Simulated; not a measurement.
**PtS2/PtS2 (1T bilayer): band gap by G0W0 on PBE**

Wanted: the gap of PtS2/PtS2 (1T bilayer) with a many-body correction, and the time that it takes.

Calculated with an electronic-structure code; PBE, then G0W0 on it, plane waves, PAW.

## Step 1: Starting point

The cell holds 6 atoms: 2 Pt and 4 S. Its edges and angles: a = 3.570 Å, b = 3.570 Å, c = 43.100 Å, α = 90.0°, β = 90.0°, γ = 120.0°. Regions: layer 1 (PtS2), 3 atoms (1 Pt and 2 S); layer 2 (PtS2), 3 atoms (1 Pt and 2 S). Vacuum lies along c.

The start is a generated structure, not a measured one. At the settings of the band run the largest force is still 0.08 eV/Å. Spin-orbit coupling is left out unless a step names it. The Coulomb interaction is cut off across the vacuum.

## Step 2: Relaxing the structure

The structure is relaxed first.

This step: DFT, PBE-D3(BJ), plane waves, PAW; PAW set soft_1.

The input, input.yaml:

```yaml
crystal:
  lattice:
    - [3.57, 0.0, 0.0]
    - [-1.785, 3.0917106915, 0.0]
    - [0.0, 0.0, 43.1]
  atoms:
    - { symbol: Pt, position: [0.0, 0.0, 0.4364269142] }
    - { symbol: S, position: [0.3333333333, 0.6666666667, 0.4651972158] }
    - { symbol: S, position: [0.6666666667, 0.3333333333, 0.4076566125] }
    - { symbol: Pt, position: [0.6666666667, 0.3333333333, 0.5635730858] }
    - { symbol: S, position: [0.0, 0.0, 0.5923433875] }
    - { symbol: S, position: [0.3333333333, 0.6666666667, 0.5348027842] }
  periodic: [true, true, false]
kpoints:
  mp_grid: { grid: [9, 9, 1] }
hamiltonian:
  xc: pbe
  dispersion: d3bj
  pseudopotentials: { kind: paw, paw: { folder: soft_1 } }
scf:
  occupations: { method: fermi_dirac, width: 0.02 }
relax:
  f_tol: 0.01
  max_steps: 100
  cell: {}
```

Command:

```console
> dft run input.yaml --threads 4 --pin off --max-ram 17510MiB --backend cpu --events-out ev --progress --plain --runs-dir out
```

Numbers of over 12 decimals in the logs are rounded to 6 here.

The log of the run:

```text
Engine: dft, aarch64-unknown-linux-gnu
Pseudopotentials: kind: paw
Pseudopotential: Pt, paw, valence charge 18, recommended cutoff 420 eV (normal), soft_1/Pt.paw
Pseudopotential: S, paw, valence charge 6, recommended cutoff 420 eV (normal), soft_1/S.paw
Functional definition: PBE
  parameter kappa = 0.804
  parameter beta = 0.066725
  exchange = pbe_x(kappa = kappa, mu = beta*pi^2/3)
  correlation = pbe_c(beta = beta)
Crystal: 6 atoms, lattice volume = 475.712 Å³
Basis set: ecut = 420 eV, 9151 PW (Γ), exchange–correlation on 48×48×600 points (8 copies of the dense FFT grid, shifted against one another)
Bands: 36, of which v1, the nominal top of the filled ones, is band 30 counted from 1 (29 counted from 0)
Symmetry: 12 space group operations
Space group: P-3m1 (ITA 164), of the structure as read, at distance tolerance 7.8e-5 Å
k-points: 12 of 81
Non-local potential: Pt, projectors of the file, l = 0: 3, l = 1: 2, l = 2: 2, l = 3: 1
Non-local potential: S, projectors of the file, l = 0: 2, l = 1: 2, l = 2: 1
PAW form: soft (Blöchl's): semilocal exchange-correlation on the pseudo side does not see the compensation charge
PAW one-centre angular grid: Pt, 590 points (default); XC on 64 Gauss nodes
PAW one-centre angular grid: S, 110 points (default); XC on 64 Gauss nodes
Initial density: superposition of atomic densities (neutral atoms: chi_scale 0, normalization atom)
Initial wavefunctions: pseudopotential atomic-orbital guess
Functional: x = pbe(κ = 0.804, μ = 0.219515), c = pbe(β = 0.066725)
SCF iter   1: F=—  HF=-28664.220113 eV  |F-HF|=—  |Δ(HF+E_count)|=         —  Δρ=4.90e-2  dr2=1.40e1  ethr=3.10e-3  ⟨swp⟩=18.8  Hψ=3598  notcnv=0
preconditioner: auto → Resta (q_TF=auto, 1.932 Å⁻¹)  ε∞=2.8  [insulator: Δε(μ)=1.197 eV  Ē_g=8.385 eV  σ=0.020 eV  W_gap=1.00  n_scr=26 (ndim 8)  ℏωp=11.3 eV  f_vac=0.730  D(μ)=0.00/eV (n_scr^D=0)  ε∞_Penn≈2.8  vacuum switching on, ρ_ref=5.1e-3 e/Å³]
SCF iter   2: F=—  HF=-28662.756357 eV  |F-HF|=—  |Δ(HF+E_count)|=    1.46e0  Δρ=2.69e-2  dr2=6.03e0  ethr=3.10e-3  ⟨swp⟩=4.7  Hψ=1435  notcnv=0  defer=24
SCF iter   3: F=—  HF=-28661.614243 eV  |F-HF|=—  |Δ(HF+E_count)|=    1.14e0  Δρ=1.04e-2  dr2=1.82e-1  ethr=3.10e-3  ⟨swp⟩=4.2  Hψ=1085  notcnv=0  defer=20
SCF iter   4: F=—  HF=-28661.619518 eV  |F-HF|=—  |Δ(HF+E_count)|=   5.27e-3  Δρ=2.39e-3  dr2=3.52e-2  ethr=3.04e-4  ⟨swp⟩=3.1  Hψ=1068  notcnv=0  defer=22
SCF iter   5: F=—  HF=-28661.613697 eV  |F-HF|=—  |Δ(HF+E_count)|=   5.82e-3  Δρ=6.76e-4  dr2=1.09e-2  ethr=5.87e-5  ⟨swp⟩=4.1  Hψ=981  notcnv=0  defer=22
SCF iter   6: F=—  HF=-28661.612881 eV  |F-HF|=—  |Δ(HF+E_count)|=   8.16e-4  Δρ=3.22e-4  dr2=1.48e-3  ethr=1.82e-5  ⟨swp⟩=3.1  Hψ=744  notcnv=0  defer=22
SCF iter   7: F=—  HF=-28661.612972 eV  |F-HF|=—  |Δ(HF+E_count)|=   9.13e-5  Δρ=1.69e-4  dr2=3.27e-4  ethr=2.47e-6  ⟨swp⟩=2.8  Hψ=805  notcnv=0  defer=22
SCF iter   8: F=—  HF=-28661.612955 eV  |F-HF|=—  |Δ(HF+E_count)|=   1.71e-5  Δρ=3.30e-5  dr2=6.53e-6  ethr=5.45e-7  ⟨swp⟩=3.4  Hψ=849  notcnv=0  defer=22
SCF iter   9: F=—  HF=-28661.612811 eV  |F-HF|=—  |Δ(HF+E_count)|=   1.44e-4  Δρ=1.26e-5  dr2=8.76e-7  ethr=1.09e-8  ⟨swp⟩=3.2  Hψ=1014  notcnv=0  defer=22
SCF iter  10: F=-28661.612812 eV  HF=-28661.612812 eV  |F-HF|=1.98e-8  |Δ(HF+E_count)|=   3.46e-7  Δρ=2.49e-6  dr2=3.86e-8  ethr=1.67e-10  ⟨swp⟩=5.4  Hψ=2686  notcnv=0
SCF 1 converged in 10 iterations: F = -28661.612812 eV  dr2 = 3.86e-8
  greatest PAW one-centre occupation: 1.000 electrons in one spin orbital (limit 2), on the Pt atom at site 3 (counted from 0), in its partial waves of l = 0
relax step   1: F+E_penalty+E_count = -28661.61281168 eV  Δ(F+E_penalty+E_count) = +0.000e0 eV  max|allowed force component| = 5.750e-1 eV/Å  Δτ_max = 0.0000 Å  P = -2.468 N/m  Ω = 475.712 Å³  fix = [c, alpha, beta]  reactions: c +0.000 N/m  (10 SCF iters, dr2 threshold 1.00e-7 eV, accepted)
[...]
relax step   2: F+E_penalty+E_count = -28661.69837683 eV  Δ(F+E_penalty+E_count) = -8.557e-2 eV  max|allowed force component| = 1.702e-1 eV/Å  Δτ_max = 0.1908 Å  P = -0.190 N/m  Ω = 473.751 Å³  energy of the carried Pulay correction = +1.251e-4 eV  fix = [c, alpha, beta]  reactions: c -0.000 N/m  (9 SCF iters, dr2 threshold 6.00e-7 eV, accepted)
[...]
relax step   3: F+E_penalty+E_count = -28661.70779383 eV  Δ(F+E_penalty+E_count) = -9.417e-3 eV  max|allowed force component| = 9.556e-2 eV/Å  Δτ_max = 0.0897 Å  P = -1.456 N/m  Ω = 472.346 Å³  energy of the carried Pulay correction = +2.150e-4 eV  fix = [c, alpha, beta]  reactions: c -0.000 N/m  (8 SCF iters, dr2 threshold 6.00e-7 eV, accepted)
[...]
relax step   4: F+E_penalty+E_count = -28661.71099903 eV  Δ(F+E_penalty+E_count) = -3.205e-3 eV  max|allowed force component| = 2.148e-2 eV/Å  Δτ_max = 0.0089 Å  P = -0.688 N/m  Ω = 470.633 Å³  energy of the carried Pulay correction = +3.250e-4 eV  fix = [c, alpha, beta]  reactions: c -0.000 N/m  (7 SCF iters, dr2 threshold 6.00e-7 eV, accepted)
[...]
relax step   5: F+E_penalty+E_count = -28661.71227641 eV  Δ(F+E_penalty+E_count) = -1.277e-3 eV  max|allowed force component| = 2.311e-3 eV/Å  Δτ_max = 0.0106 Å  P = -0.014 N/m  Ω = 468.220 Å³  energy of the carried Pulay correction = +4.807e-4 eV  fix = [c, alpha, beta]  reactions: c -0.000 N/m  (7 SCF iters, dr2 threshold 3.67e-7 eV, accepted)
[...]
relax step   6: F+E_penalty+E_count = -28661.71178057 eV  Δ(F+E_penalty+E_count) = +4.958e-4 eV  max|allowed force component| = 2.185e-3 eV/Å  Δτ_max = 0.0000 Å  P = -0.013 N/m  Ω = 468.220 Å³  fix = [c, alpha, beta]  reactions: c -0.000 N/m  stress off target by 1.34e-2 N/m on what of the cell is left free  SCF on the basis re-selected at this cell (its energy is not comparable with the rows above)  (8 SCF iters)
basis re-selected at this cell: Δ(F+E_penalty+E_count) = +4.958e-4 eV, ΔP = +0.001 N/m vs the last step (what re-selecting the basis moved, of the pressure what is left beyond the Pulay correction that the steps carried, after the strain that the cell walked since its last selection, with what the two solves' SCF thresholds leave and, on support functions, any second-order correction that the steps lacked; it is no m [...]
SCF converged after 8 iterations
Free energy (F): -28661.711781 eV
Harris-Foulkes:  -28661.711781 eV  (|F-HF|=1.46e-10)
Internal energy: -28661.711781 eV  (E = F + TS)
E sigma→0 (E₀):  -28661.711781 eV
Fermi energy:    -5.344925 eV
--- Per-component energies (eV) ---
  E_band       = -1616.089848
  E_kinetic    = 1611.231865
  E_local      = -222362.048574  (includes V_loc(G=0)·N_el)
  E_nonlocal   = 543.751296
  E_hartree    = 110067.741001
  E_xc         = -818.825827
  E_vxc        = -871.676072  (∫ρ·V_xc dr)
  E_paw        = -21400.812050  (= ΣΔE_a)
  E_vpaw       = -672.831809  (= ΣTr[D̂ρ^β])
  E_aug_tail   = 0.002232  (compensation charges beyond the density's cutoff)
  E_ewald      = 103699.126789
  E_disp       = -1.878513  (pairwise vdW)
  E_smearing   = -0.000000  (= −TS)
  E_closure    = 0.000000  (closes the sum)
  Σ components = -28661.711781   (vs F -28661.711781, Δ=0.00e0)
--- Forces (eV/Å), atoms counted from 1 ---
  atom   1  Pt    -0.00000000    -0.00000000     0.00029236
  atom   2  S     -0.00000000    -0.00000000    -0.00218470
  atom   3  S      0.00000000     0.00000000    -0.00049552
  atom   4  Pt     0.00000000     0.00000000    -0.00029236
  atom   5  S     -0.00000000    -0.00000000     0.00049552
  atom   6  S      0.00000000     0.00000000     0.00218470
  max |Σ_I F_I| component: 2.02e-17 eV/Å
--- 2D stress c σ (N/m, compression-positive) ---
       -0.013350      -0.000000      -0.000000
       -0.000000      -0.013350      -0.000000
       -0.000000      -0.000000      -0.000000
  P = ½ c Tr σ = -0.0134 N/m
--- Relaxed structure (5 steps of the walk, 5 accepted, 1 SCFs on fresh bases) ---
  F+E_penalty+E_count = -28661.71178057 eV   max|allowed force component| = 2.185e-3 eV/Å   (the final SCF, on the basis selected at the relaxed cell)
  cell:  # Å, volume = 468.2198 Å³
    - [3.541775, 0, 0]
    - [-1.770887, 3.067267, 0]
    - [0, 0, 43.1]
  atoms:
    - { symbol: Pt, position: [0, 0, 0.430784] }
    - { symbol: S, position: [0.333333, 0.666667, 0.459516] }
    - { symbol: S, position: [0.666667, 0.333333, 0.401971] }
    - { symbol: Pt, position: [0.666667, 0.333333, 0.569216] }
    - { symbol: S, position: [0, 0, 0.598029] }
    - { symbol: S, position: [0.333333, 0.666667, 0.540484] }
```

It took 19 s on 4 threads of Arm Neoverse V2, shared host; peak memory 0.83 GiB.

Relaxation path:

```csv
step,energy less that of the first step (eV),largest force component (eV/Å),volume (Å³)
1,0.0000,0.5750,475.71
2,-0.0856,0.1702,473.75
3,-0.0950,0.0956,472.35
4,-0.0982,0.0215,470.63
5,-0.0995,0.0023,468.22
6*,-0.0990,0.0022,468.22
```

Relaxation steps marked * repeat the geometry before them on a plane-wave basis chosen anew for their cell, so energy and pressure can jump there.

The run keeps the 12 symmetry operations that it works with, so distortions that break them were not tested.

| cell as run | before | after | change |
| --- | --- | --- | --- |
| a (Å) | 3.570 | 3.542 | -0.8 % |
| b (Å) | 3.570 | 3.542 | -0.8 % |

The atoms that moved most (Å, along periodic axes as changes of fractional coordinates times the final cell, across vacuum about the mean position):

```
atom     dx     dy      dz  length
  S5  0.000  0.000   0.245   0.245
  S3  0.000  0.000  -0.245   0.245
  S6  0.000  0.000   0.245   0.245
  S2  0.000  0.000  -0.245   0.245
 Pt1  0.000  0.000  -0.243   0.243
 Pt4  0.000  0.000   0.243   0.243
```

Final coordinates:

```xyz
6
Lattice="3.5418 0.0000 0.0000 -1.7709 3.0673 0.0000 0.0000 0.0000 43.1000" Properties=species:S:1:pos:R:3
Pt    0.0000    0.0000   18.5668
S     0.0000    2.0448   19.8052
S     1.7709    1.0224   17.3250
Pt    1.7709    1.0224   24.5332
S     0.0000    0.0000   25.7750
S     0.0000    2.0448   23.2948
```

## Step 3: The PBE band structure

Levels along a band path and on the mesh show where this functional puts the band edges.

This step: DFT, PBE, plane waves, PAW; PAW set soft_1.

The cell differs from the one that the last finished run ended in (c 43.100 → 40.100 Å).

The input, input.yaml:

```yaml
crystal:
  lattice:
    - [3.5417747364, 0.0, 0.0]
    - [-1.7708873682, 3.0672668962, 0.0]
    - [0.0, 0.0, 40.1]
  atoms:
    - { symbol: Pt, position: [0.0, 0.0, 0.4256054526] }
    - { symbol: S, position: [0.3333333333, 0.6666666667, 0.4564877211] }
    - { symbol: S, position: [0.6666666667, 0.3333333333, 0.3946375626] }
    - { symbol: Pt, position: [0.6666666667, 0.3333333333, 0.5743945474] }
    - { symbol: S, position: [0.0, 0.0, 0.6053624374] }
    - { symbol: S, position: [0.3333333333, 0.6666666667, 0.5435122789] }
  periodic: [true, true, false]
kpoints:
  mp_grid: { grid: [6, 6, 1] }
  band_path:
    path:
      - [0, 0, 0]
      - [0.5, 0, 0]
      - [0.3333333333333, 0.3333333333333, 0]
      - [0, 0, 0]
    npoints: 10
hamiltonian:
  xc: pbe
  pseudopotentials: { kind: paw, paw: { folder: soft_1 } }
scf:
  occupations: { method: fermi_dirac, width: 0.02 }
  n_extra_bands: 6
output:
  eigenvalues: true
  forces: true
  stress: true
  write_density: true
  write_potential: true
  elf: true
  volumetric_format: npy
```

The log of the run:

```text
[...]
Crystal: 6 atoms, lattice volume = 435.629 Å³
Basis set: ecut = 420 eV, 8445 PW (Γ), exchange–correlation on 48×48×540 points (8 copies of the dense FFT grid, shifted against one another)
Bands: 36, of which v1, the nominal top of the filled ones, is band 30 counted from 1 (29 counted from 0)
Symmetry: 12 space group operations
[...]
k-points: 7 of 36
[...]
SCF iter   1: F=—  HF=-28662.489962 eV  |F-HF|=—  |Δ(HF+E_count)|=         —  Δρ=5.14e-2  dr2=1.40e1  ethr=3.10e-3  ⟨swp⟩=18.1  Hψ=2047  notcnv=0
[...]
SCF iter  11: F=-28659.833868 eV  HF=-28659.833868 eV  |F-HF|=9.83e-9  |Δ(HF+E_count)|=   1.11e-8  Δρ=1.08e-6  dr2=1.38e-8  ethr=1.67e-10  ⟨swp⟩=30.4  Hψ=3053  notcnv=0
SCF 1 converged in 11 iterations: F = -28659.833868 eV  dr2 = 1.38e-8
[...]
NSCF: frozen V_eff on 31 k-points
SCF converged after 11 iterations
Free energy (F): -28659.833868 eV
[...]
Internal energy: -28659.833868 eV  (E = F + TS)
E sigma→0 (E₀):  -28659.833868 eV
Fermi energy:    -5.205673 eV
[...]
--- Forces (eV/Å), atoms counted from 1 ---
  atom   1  Pt     0.00000000    -0.00000000    -0.06156059
  atom   2  S      0.00000000     0.00000000    -0.02720561
  atom   3  S      0.00000000     0.00000000    -0.07521654
  atom   4  Pt     0.00000000     0.00000000     0.06156059
  atom   5  S      0.00000000    -0.00000000     0.07521654
  atom   6  S      0.00000000     0.00000000     0.02720561
  max |Σ_I F_I| component: 1.39e-17 eV/Å
--- 2D stress c σ (N/m, compression-positive) ---
        2.896201      -0.000000       0.000000
        0.000000       2.896201       0.000000
        0.000000       0.000000       0.000000
  P = ½ c Tr σ = 2.8962 N/m
--- Band table (eV; the first three rows and the last of 7) ---
  k-point 0: bands = [... 26 lower, -6.6283, -6.5803, -6.5803, -6.5316, -3.1539, -3.1539, -3.0694, -3.0694, ... 2 higher]
  k-point 1: bands = [... 26 lower, -6.5129, -6.4970, -6.4386, -6.0383, -4.3626, -4.1917, -3.4926, -3.4075, ... 2 higher]
  k-point 2: bands = [... 26 lower, -7.1937, -7.1580, -6.9473, -6.6044, -4.3133, -3.9474, -3.5401, -3.4416, ... 2 higher]
  k-point 6: bands = [... 26 lower, -7.2480, -7.0544, -7.0544, -6.8501, -4.2913, -4.1903, -4.1903, -4.0466, ... 2 higher]
```

Run time: 5.6 s. Hardware: 4 threads; peak memory 0.78 GiB.

This step gave:

- filled bands: 30
- gap: 1.340 eV
- valence top at: k = (0.100, 0.100, 0.000)
- conduction bottom at: k = (0.250, 0.000, 0.000)
- least direct gap: 1.493 eV
- cell height: 40.1 Å
- thickness between outer atoms: 8.450 Å
- ionisation potential (top face): 6.023 eV
- electron affinity (top face): 4.683 eV

Over mesh and path the gap is 1.340 eV, from k = (0.100, 0.100, 0.000) to k = (0.250, 0.000, 0.000). The least direct gap found is 1.493 eV, at k = (0.200, 0.000, 0.000). On the 6×6×1 mesh alone the same run gives 1.676 eV, so that mesh misses an edge of PBE: 1.676 − 1.340 = +0.336 eV.

Electronic bands along the path, in eV, zero at the top of the highest nominally filled band:

```csv
point,band 27,band 28,band 29,band 30,band 31,band 32,band 33,band 34
Γ,-0.61,-0.56,-0.56,-0.51,2.87,2.87,2.95,2.95
halfway,-0.69,-0.68,-0.61,-0.21,1.34,1.68,2.43,2.52
M,-2.11,-1.98,-1.87,-1.56,2.45,2.63,2.67,2.74
halfway,-1.60,-1.32,-1.13,-0.97,1.90,2.05,2.27,2.43
K,-1.23,-1.03,-1.03,-0.83,1.73,1.83,1.83,1.98
halfway,-0.94,-0.71,-0.44,-0.13,1.67,1.75,1.87,2.05
Γ,-0.61,-0.56,-0.56,-0.51,2.87,2.87,2.95,2.95
```

Valence density in the ca plane at fractional y = 0.000, with atoms of Pt and S within 0.2 Å of it. It is the smooth field of the valence electrons, not physical close to the nuclei.

Ten steps, logarithmic in the rise over the least value, from '0' (0 e/Å³) to '9' (11 e/Å³), each cell a mean:
```
00000000000000000001247998631000000000012344
00000000000000000001235776421100000011122344
00000000000000000011233443322100000122233333
00000000000000000012332222332210001233344332
00000000000000000012332222332210001233444432
00000000000000000012233333332110001123333332
00000000000000000001234554321100000112222334
00000000000000000001236887521000000001112345
00000000000000000001248999631000000000012343
```
Columns run along c (16.0 Å, from fractional 0.21 to 0.61 of the cell), rows up along a (3.5 Å). Atoms in or near the plane, at fractional coordinates: Pt at (0.43, 0.00), S at (0.61, 0.00).

Electrostatic potential energy in the ca plane at fractional y = 0.000, with atoms of Pt and S within 0.2 Å of it. With pseudopotentials it is smooth inside the atoms' cores, unlike the true potential.

Ten even steps from '0' (-51 eV) to '9' (0 eV), each cell a mean:
```
99999999999999999999960000389999999999999720
99999999999999999999984102789999999999999863
99999999999999999999988777889999999998888888
99999999999999999998888998888999999988877789
99999999999999999998888999888999999988777789
99999999999999999999888888888999999988887888
99999999999999999999987446899999999999998876
99999999999999999999972000589999999999999840
99999999999999999999960000289999999999999611
```
Columns run along c (16.0 Å, from fractional 0.21 to 0.61 of the cell; values clipped at the 3rd and 97th percentile), rows up along a (3.5 Å). Atoms in or near the plane, at fractional coordinates: Pt at (0.43, 0.00), S at (0.61, 0.00).

(Part 1 of 2 ends here.)

[Paths, hosts, dates, memory and timing lines, banners, echoed tables and standing remarks are left out of the program output.]

[Logs are printed without paths, hosts, clocks, repeated set-up lines and the standing remarks that a program may print on its own settings, such as how far it seeks lower states.]

[Runs of the session that timed out or met a known fault of the program may be left out.]

[Cells called generated may have been cut or substituted from an entry of the Crystallography Open Database or the Materials Project.]

[Hosts, paths, dates, database ids (printed as entryN), source tags and the programs' standing remarks are cut or masked in the printed files.]
